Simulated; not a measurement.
# Thickness series of a ZrN/AlN/Mg junction, part 6 of 7

Wanted: T(E), the conductance and its decay constant for ZrN/AlN/Mg. The lower electrode is ZrN rock salt(111), the upper one Mg hcp(0001); the barrier is AlN wurtzite(0001) (whole bilayers). In the first transport cell, after relaxation, the nearest pair of electrode and barrier is N–Al at 2.61 Å, at a slant, at the lower face and Mg–N at 2.04 Å, along the normal, at the upper one. All share a net of side 3.191 Å, which strains the lower electrode by -1.9 %, the upper one by +0.0 % and the barrier by +1.9 %, against typed lattice constants near PBE's. The first steps treat the bulk electrodes alone.

PBE DFT, plane waves, PAW files (the session's first sound run).

So far, transmission at the Fermi level (a spin, zone mean): step 5 (the open system: T(E)) 3.7e-4; step 6 (conductance on a fine mesh, atomic planes in the barrier 4, gap between the …) 0.00929; step 7 (conductance, 34 atoms) 3.6e-4; step 8 (conductance, atomic planes in the barrier 12, gap between the electrodes 16.88 Å) 1.9e-5.

### Step 12. A check of the settings, 34 atoms

This step: PBE DFT, plane waves, PAW files; ballistic transmission by layer matching between semi-infinite leads; changed: hamiltonian.dispersion = "d3bjatm", magnetization = {"spin_polarized": true}, basis.ecutrho_ratio = 8.

System of this step: ZrN/AlN/Mg. The cell holds 34 atoms: 12 N, 7 Zr, 4 Al and 11 Mg. Cell: a = 3.191 Å, b = 3.191 Å, c = 70.310 Å, α = 90.0°, β = 90.0°, γ = 120.0°. Regions: left electrode, 15 atoms (8 N and 7 Zr); barrier, 8 atoms (4 N and 4 Al); right electrode, 11 atoms (11 Mg). Vacuum lies along c.

This run repeats an earlier one, its twin (the spectrum run, 8 atomic planes between the electrodes), with four settings changed (starting moments or atoms, hamiltonian.dispersion, magnetization.spin_polarized, basis.ecutrho_ratio; files written aside). It is meant to test how the run responds to these settings. Where the input is shown as a difference, that is against the step before, not the twin.

Contents of input.yaml:

```yaml
crystal:
  lattice:
    - [3.191, 0.0, 0.0]
    - [-1.5955, 2.7634870635, 0.0]
    - [0.0, 0.0, 70.3102639193]
  atoms:
    - { symbol: "N", position: [0.66666667, 0.33333333, 0.0995587217], spin: 0.2 }
    - { symbol: Zr, position: [0.0, 0.0, 0.1187038088], spin: 0.2 }
    - { symbol: "N", position: [0.33333333, 0.66666667, 0.1378488958], spin: 0.2 }
    - { symbol: Zr, position: [0.66666667, 0.33333333, 0.1569939829], spin: 0.2 }
    - { symbol: "N", position: [0.0, 0.0, 0.1761390699], spin: 0.2 }
    - { symbol: Zr, position: [0.33333333, 0.66666667, 0.195284157], spin: 0.2 }
    - { symbol: "N", position: [0.66666667, 0.33333333, 0.214429244], spin: 0.2 }
    - { symbol: Zr, position: [0.0, 0.0, 0.233574331], spin: 0.2 }
    - { symbol: "N", position: [0.33333333, 0.66666667, 0.2527194181], spin: 0.2 }
    - { symbol: Zr, position: [0.66666667, 0.33333333, 0.2718645051], spin: 0.2 }
    - { symbol: "N", position: [0.0, 0.0, 0.2910095922], spin: 0.2 }
    - { symbol: Zr, position: [0.33333333, 0.66666667, 0.3101546792], spin: 0.2 }
    - { symbol: "N", position: [0.66666667, 0.33333333, 0.3292997663], spin: 0.2 }
    - { symbol: Zr, position: [0.0, 0.0, 0.3484448533], spin: 0.2 }
    - { symbol: "N", position: [0.33333333, 0.66666667, 0.3648486806], spin: 0.2 }
    - { symbol: "N", position: [0.66666667, 0.33333333, 0.3994022695], spin: 0.2 }
    - { symbol: Al, position: [0.0, 0.0, 0.3910865322], spin: 0.2 }
    - { symbol: "N", position: [0.0, 0.0, 0.4347845556], spin: 0.2 }
    - { symbol: Al, position: [0.66666667, 0.33333333, 0.4265834116], spin: 0.2 }
    - { symbol: "N", position: [0.66666667, 0.33333333, 0.4700773824], spin: 0.2 }
    - { symbol: Al, position: [0.0, 0.0, 0.4619530943], spin: 0.2 }
    - { symbol: "N", position: [0.0, 0.0, 0.5053491228], spin: 0.2 }
    - { symbol: Al, position: [0.66666667, 0.33333333, 0.4972831385], spin: 0.2 }
    - { symbol: Mg, position: [0.0, 0.0, 0.5344219843], spin: 0.2 }
    - { symbol: Mg, position: [0.66666667, 0.33333333, 0.569619341], spin: 0.2 }
    - { symbol: Mg, position: [0.0, 0.0, 0.606377334], spin: 0.2 }
    - { symbol: Mg, position: [0.66666667, 0.33333333, 0.6431353271], spin: 0.2 }
    - { symbol: Mg, position: [0.0, 0.0, 0.6798933201], spin: 0.2 }
    - { symbol: Mg, position: [0.66666667, 0.33333333, 0.7166513131], spin: 0.2 }
    - { symbol: Mg, position: [0.0, 0.0, 0.7534093062], spin: 0.2 }
    - { symbol: Mg, position: [0.66666667, 0.33333333, 0.7901672992], spin: 0.2 }
    - { symbol: Mg, position: [0.0, 0.0, 0.8269252922], spin: 0.2 }
    - { symbol: Mg, position: [0.66666667, 0.33333333, 0.8636832852], spin: 0.2 }
    - { symbol: Mg, position: [0.0, 0.0, 0.9004412783], spin: 0.2 }
kpoints:
  mp_grid: { grid: [12, 12, 1] }
scf:
  occupations: { method: fermi_dirac, width: 0.1 }
  max_iter: 150
hamiltonian:
  xc: pbe
  dispersion: d3bjatm
output:
  transmission:
    kmesh: [12, 12]
    e_range: [-3, 3]
    de: 0.1
    leads: [[6, 8], [28, 30]]
  dos: { projected: true, e_range: [-6, 5], de: 0.05 }
  write_potential: true
  write_density: true
  volumetric_format: npy
magnetization:
  spin_polarized: true
basis:
  ecutrho_ratio: 8
```

Run with:

```
$ dft run input.yaml --threads 4 --pin off --max-ram 12288MiB --backend cpu --events-out ev --progress --plain --runs-dir out
```

Numbers of over 12 decimals in the logs are rounded to 6 here.

What it wrote:

```text
[...]
Crystal: 34 atoms, lattice volume = 620.016 Å³
Basis set: ecut = 420 eV, 12235 PW (Γ)
Bands: 171, of which v1, the nominal top of the filled ones, is band 133 counted from 1 (132 counted from 0)
Symmetry: 6 space group operations
[...]
k-points: 19 of 144 (time reversal used)
[...]
Starting moments: Σ|m| = 6.8 μB on 34 of 34 sites
[...]
SCF iter   1: F=—  HF=-57182.590291 eV  |F-HF|=—  |Δ(HF+E_count)|=         —  Δρ=4.32e-2 (↑3.40e-2 ↓4.32e-2)  dr2=2.38e3  dr2_m=1.24e0  M=0.415 μB ∫|m|=0.497 μB  β_m=0.30  ethr=3.10e-3  ⟨swp⟩=10.3  Hψ=32060  notcnv=0  defer=18
[...]
spin=Collinear: LDOS preconditioning applied to the charge; magnetization (m = ρ↑ − ρ↓) channel mixes plain (no charge-response kernel on spin).
SCF iter   2: F=—  HF=-57218.805128 eV  |F-HF|=—  |Δ(HF+E_count)|=    3.62e1  Δρ=2.31e-2 (↑1.82e-2 ↓2.31e-2)  dr2=1.10e3  dr2_m=6.25e-1  M=0.277 μB ∫|m|=0.346 μB  β_m=0.47  ethr=3.10e-3  ⟨swp⟩=3.1  Hψ=11166  notcnv=0  defer=431
[...]
SCF iter  23: F=-57248.496555 eV  HF=-57248.496555 eV  |F-HF|=6.55e-11  |Δ(HF+E_count)|=   1.11e-9  Δρ=1.40e-7 (↑1.34e-7 ↓1.40e-7)  dr2=3.93e-10  dr2_m=5.27e-11  M=0.000 μB ∫|m|=0.000 μB  ethr=3.69e-12  ⟨swp⟩=23.4  Hψ=44243  notcnv=0
SCF 1 converged in 23 iterations: F = -57248.496555 eV  dr2 = 3.93e-10
[...]
WARN: the starting moments were not kept: the SCF closed with an absolute magnetisation of 1.6e-4 μB, where they sum to 6.8 μB in size (34 sites). That is at most 0.1 of that sum. Measured as dr2_m measures the in/out step, that magnetisation stands 6.9e-9 eV from none, at or under the dr2_threshold of 1.0e-7 eV: it is no larger than a step whose dr2_m would equal this threshold. The system may hold no moment; this S [...]
transmission: 229 of 2280 steps passed
transmission: 457 of 2280 steps passed
[...]
transmission: 2280 of 2280 steps passed
[...]
SCF converged after 23 iterations
Magnetization: 0.0001 μB (133.0000 up, 133.0000 down)
Absolute magnetization: 0.0002 μB (∫|ρ↑−ρ↓|, with the PAW one-centre terms)
[...]
Per-site moments (μB) at R_I (Å): [(8.511864449969235e-5, 0.941199), (-4.02751135086132e-6, 0.941199), (5.672448282529238e-6, 0.941199), (-1.7555707815002481e-7, 0.941199), (-1.1786556985361653e-7, 0.941199), (-7.220351970308374e-7, 0.941199), (-1.2849275202655246e-8, 0.941199), (2.8951333281235353e-7, 0.941199), (-7.608006766872832e-8, 0.941199), (-3.9107726825075613e-7, 0.941199), (-1.8119086426289206e-7, 0.941199) [...]
Free energy (F): -57248.496555 eV
[...]
Internal energy: -57248.135624 eV  (E = F + TS)
E sigma→0 (E₀):  -57248.316089 eV
Entropy (-TS):   -0.360932 eV (-10.616 meV/atom)
Fermi energy:    7.220655 eV
[...]
--- Band table (eV; the first three rows and the last of 38) ---
  k-point 0 ↑: bands = [... 129 lower, 6.6109, 6.8473, 6.8959, 6.8959, 7.2132, 7.2132, 7.3330, 7.4964, ... 34 higher]
  k-point 1 ↑: bands = [... 129 lower, 6.6045, 6.7348, 6.8890, 6.9042, 7.2013, 7.3116, 7.3513, 7.6264, ... 34 higher]
  k-point 2 ↑: bands = [... 129 lower, 6.1359, 6.5057, 6.8872, 6.9282, 7.0819, 7.4983, 7.5673, 7.7983, ... 34 higher]
  k-point 18 ↓: bands = [... 129 lower, 7.1503, 7.2281, 7.2306, 7.3488, 7.5860, 7.6203, 7.6869, 8.0262, ... 34 higher]
--- Transmission ---
  basis      : 85 plane waves across, 60 finite elements along
  points     : 19, standing for a mesh of 12 x 12
[...]
channels       : 1.375000e0 up, 1.375000e0 down
[...]
slowest decay  : 0.3714 /Å at (0.3333, 0.3333)
[...]
channels       : 8.402778e-1 up, 8.402778e-1 down
[...]
slowest decay  : 0.0127 /Å at (0.2500, 0.0833)
  junction   : crystal 0 to crystal 1, 16.26 to 47.21 Å
    transmission   : 3.665193e-4 up, 3.665169e-4 down
[...]
```

Elapsed: 10 min, on 4 threads of Arm Neoverse V1, shared host; peak memory 5.6 GiB.

Numbers from this step:

* free energy: -57248.4966 eV
* Fermi energy: 7.221 eV
* transmission at the Fermi level, spin up: 3.67e-4
* transmission at the Fermi level, spin down: 3.67e-4

Each spin. The transmission, zone mean by energy, zero at the Fermi level:

```
energy (eV)  transmission, up  transmission, down
      -3.00            0.0305              0.0305
      -2.80            0.0651              0.0651
      -2.60            0.0375              0.0375
      -2.40            0.0946              0.0946
      -2.20             0.124               0.124
      -2.10             0.146               0.146
      -2.00             0.130               0.130
      -1.80            0.0732              0.0732
      -1.60            0.0106              0.0106
      -1.30           0.00252             0.00252
      -1.10            9.0e-4              9.0e-4
      -0.90            4.8e-4              4.8e-4
      -0.70            3.8e-4              3.8e-4
      -0.50            4.0e-4              4.0e-4
      -0.30            3.5e-4              3.5e-4
      -0.10            4.0e-4              4.0e-4
       0.00            3.7e-4              3.7e-4
       0.10            3.3e-4              3.3e-4
       0.30            2.9e-4              2.9e-4
       0.50            2.7e-4              2.7e-4
       0.70            2.7e-4              2.7e-4
       0.90            2.4e-4              2.4e-4
       1.10            2.4e-4              2.4e-4
       1.30            2.3e-4              2.3e-4
       1.60            2.6e-4              2.6e-4
       1.80            3.1e-4              3.1e-4
       2.00            3.9e-4              3.9e-4
       2.20            5.9e-4              5.9e-4
       2.40           0.00101             0.00101
       2.60           0.00143             0.00143
       2.80           0.00332             0.00332
       3.00           0.00391             0.00391
```

Each spin. Table of open channels, zone mean by energy, zero at the Fermi level:

```
energy (eV)  lower lead, up  upper lead, up  lower lead, down  upper lead, down
      -3.00           0.167           0.674             0.167             0.674
      -2.70           0.118           0.840             0.118             0.840
      -2.40           0.271           0.840             0.271             0.840
      -2.10           0.396           0.882             0.396             0.882
      -1.80           0.396           0.965             0.396             0.965
      -1.50           0.646               1             0.646                 1
      -1.20           0.729            1.04             0.729              1.04
      -0.90           0.812            1.01             0.812              1.01
      -0.60            1.03           0.771              1.03             0.771
      -0.30            1.15           0.840              1.15             0.840
       0.00            1.38           0.840              1.38             0.840
       0.30            1.42           0.896              1.42             0.896
       0.60            1.54            1.23              1.54              1.23
       0.90            1.67            1.35              1.67              1.35
       1.20            1.67            1.23              1.67              1.23
       1.50            1.92            1.23              1.92              1.23
       1.80            1.76            1.30              1.76              1.30
       2.10            2.06            1.34              2.06              1.34
       2.40            2.39            1.55              2.39              1.55
       2.70            2.53            1.49              2.53              1.49
       3.00            2.22            1.44              2.22              1.44
```

Transmission over k1 and k2. At 0.0000 eV from the Fermi level, spin up.

Ten even steps from '_' (0.00 × 1e-3) to '@' (9.51 × 1e-3):
```
________________________
________________________
________________________
________________________
__________====__________
__________==@@==________
____________====________
________________________
________________________
________________________
________________________
________________________
```
Columns: k1 (b1) from -0.5 to 0.417; rows upwards: k2 (b2) from -0.5 to 0.417.

Open channels of the lower lead, spin up over k1 and k2. At 0.0000 eV from the Fermi level, spin up.

Ten even steps from '_' (0.00) to '@' (3.00):
```
------****--------------
--------**----------__--
****----****----****----
--******--**--******----
------****@@@@****------
----------@@@@@@--------
--------****@@@@****----
------******--**--******
**----****----****----**
----__----------**------
----------------****----
------**----------**----
```
Columns: k1 (b1) from -0.5 to 0.417; rows upwards: k2 (b2) from -0.5 to 0.417.

Open channels of the upper lead, spin up over k1 and k2. At 0.0000 eV from the Fermi level, spin up.

Values, 12 rows by 12 columns:
```
2.00 0.00 1.00 1.00 1.00 1.00 0.00 2.00 2.00 0.00 0.00 2.00
0.00 1.00 1.00 0.00 0.00 0.00 1.00 1.00 0.00 0.00 3.00 0.00
1.00 1.00 0.00 1.00 1.00 1.00 1.00 0.00 1.00 1.00 0.00 0.00
0.00 1.00 0.00 1.00 1.00 1.00 1.00 1.00 0.00 1.00 0.00 2.00
2.00 1.00 0.00 1.00 1.00 1.00 1.00 1.00 1.00 0.00 1.00 2.00
2.00 0.00 1.00 1.00 1.00 1.00 1.00 1.00 1.00 1.00 1.00 0.00
2.00 2.00 1.00 0.00 1.00 1.00 1.00 1.00 1.00 1.00 0.00 1.00
0.00 2.00 0.00 1.00 0.00 1.00 1.00 1.00 1.00 1.00 0.00 1.00
1.00 0.00 0.00 1.00 1.00 0.00 1.00 1.00 1.00 1.00 0.00 1.00
0.00 0.00 3.00 0.00 0.00 1.00 1.00 0.00 0.00 0.00 1.00 1.00
2.00 2.00 0.00 0.00 2.00 2.00 0.00 1.00 1.00 1.00 1.00 0.00
2.00 2.00 0.00 1.00 0.00 2.00 2.00 2.00 0.00 1.00 0.00 2.00
```
Columns: k1 (b1) from -0.5 to 0.417; rows upwards: k2 (b2) from -0.5 to 0.417.

Transmission over k1 and k2. At 0.0000 eV from the Fermi level, spin dn.

Values in units of 1e-3, 12 rows by 12 columns:
```
0.3 0.0 0.3 0.1 0.1 0.3 0.0 0.3 0.1 0.0 0.0 0.1
0.0 0.3 0.3 0.0 0.0 0.0 0.3 0.3 0.0 0.0 0.0 0.0
0.0 0.1 0.0 0.1 0.0 0.0 0.1 0.0 0.1 0.0 0.0 0.0
0.0 0.1 0.0 0.0 0.3 0.9 0.3 0.0 0.0 0.1 0.0 0.1
0.3 0.3 0.0 0.0 0.9 3.8 3.8 0.9 0.0 0.0 0.3 0.3
0.7 0.0 0.3 0.1 0.3 3.8 9.5 3.8 0.3 0.1 0.3 0.0
0.3 0.3 0.3 0.0 0.0 0.9 3.8 3.8 0.9 0.0 0.0 0.3
0.0 0.1 0.0 0.1 0.0 0.0 0.3 0.9 0.3 0.0 0.0 0.1
0.0 0.0 0.0 0.0 0.1 0.0 0.1 0.0 0.0 0.1 0.0 0.1
0.0 0.0 0.0 0.0 0.0 0.3 0.3 0.0 0.0 0.0 0.3 0.3
0.3 0.1 0.0 0.0 0.1 0.3 0.0 0.3 0.1 0.1 0.3 0.0
0.7 0.3 0.0 0.0 0.0 0.3 0.7 0.3 0.0 0.0 0.0 0.3
```
Columns: k1 (b1) from -0.5 to 0.417; rows upwards: k2 (b2) from -0.5 to 0.417.

Open channels of the lower lead, spin down over k1 and k2. At 0.0000 eV from the Fermi level, spin dn.

Ten even steps from '0' (0.00) to '9' (3.00):
```
333663333333
333363333303
663366336633
366636366633
333669966333
333339993333
333366996633
333666363666
633663366336
330333336333
333333336633
333633333633
```
Columns: k1 (b1) from -0.5 to 0.417; rows upwards: k2 (b2) from -0.5 to 0.417.

The transmission at the Fermi level, both spins, is 7.3e-4 against 7.3e-4 in the twin: no change within 1 %, at 3.1 times the CPU time.

(Continued in part 7 of 7.)

[Logs are printed without paths, hosts, clocks, repeated set-up lines and the standing remarks that a program may print on its own settings, such as how far it seeks lower states.]

[Hosts, paths, dates, database ids (printed as entryN), source tags and the programs' standing remarks are cut or masked in the printed files.]
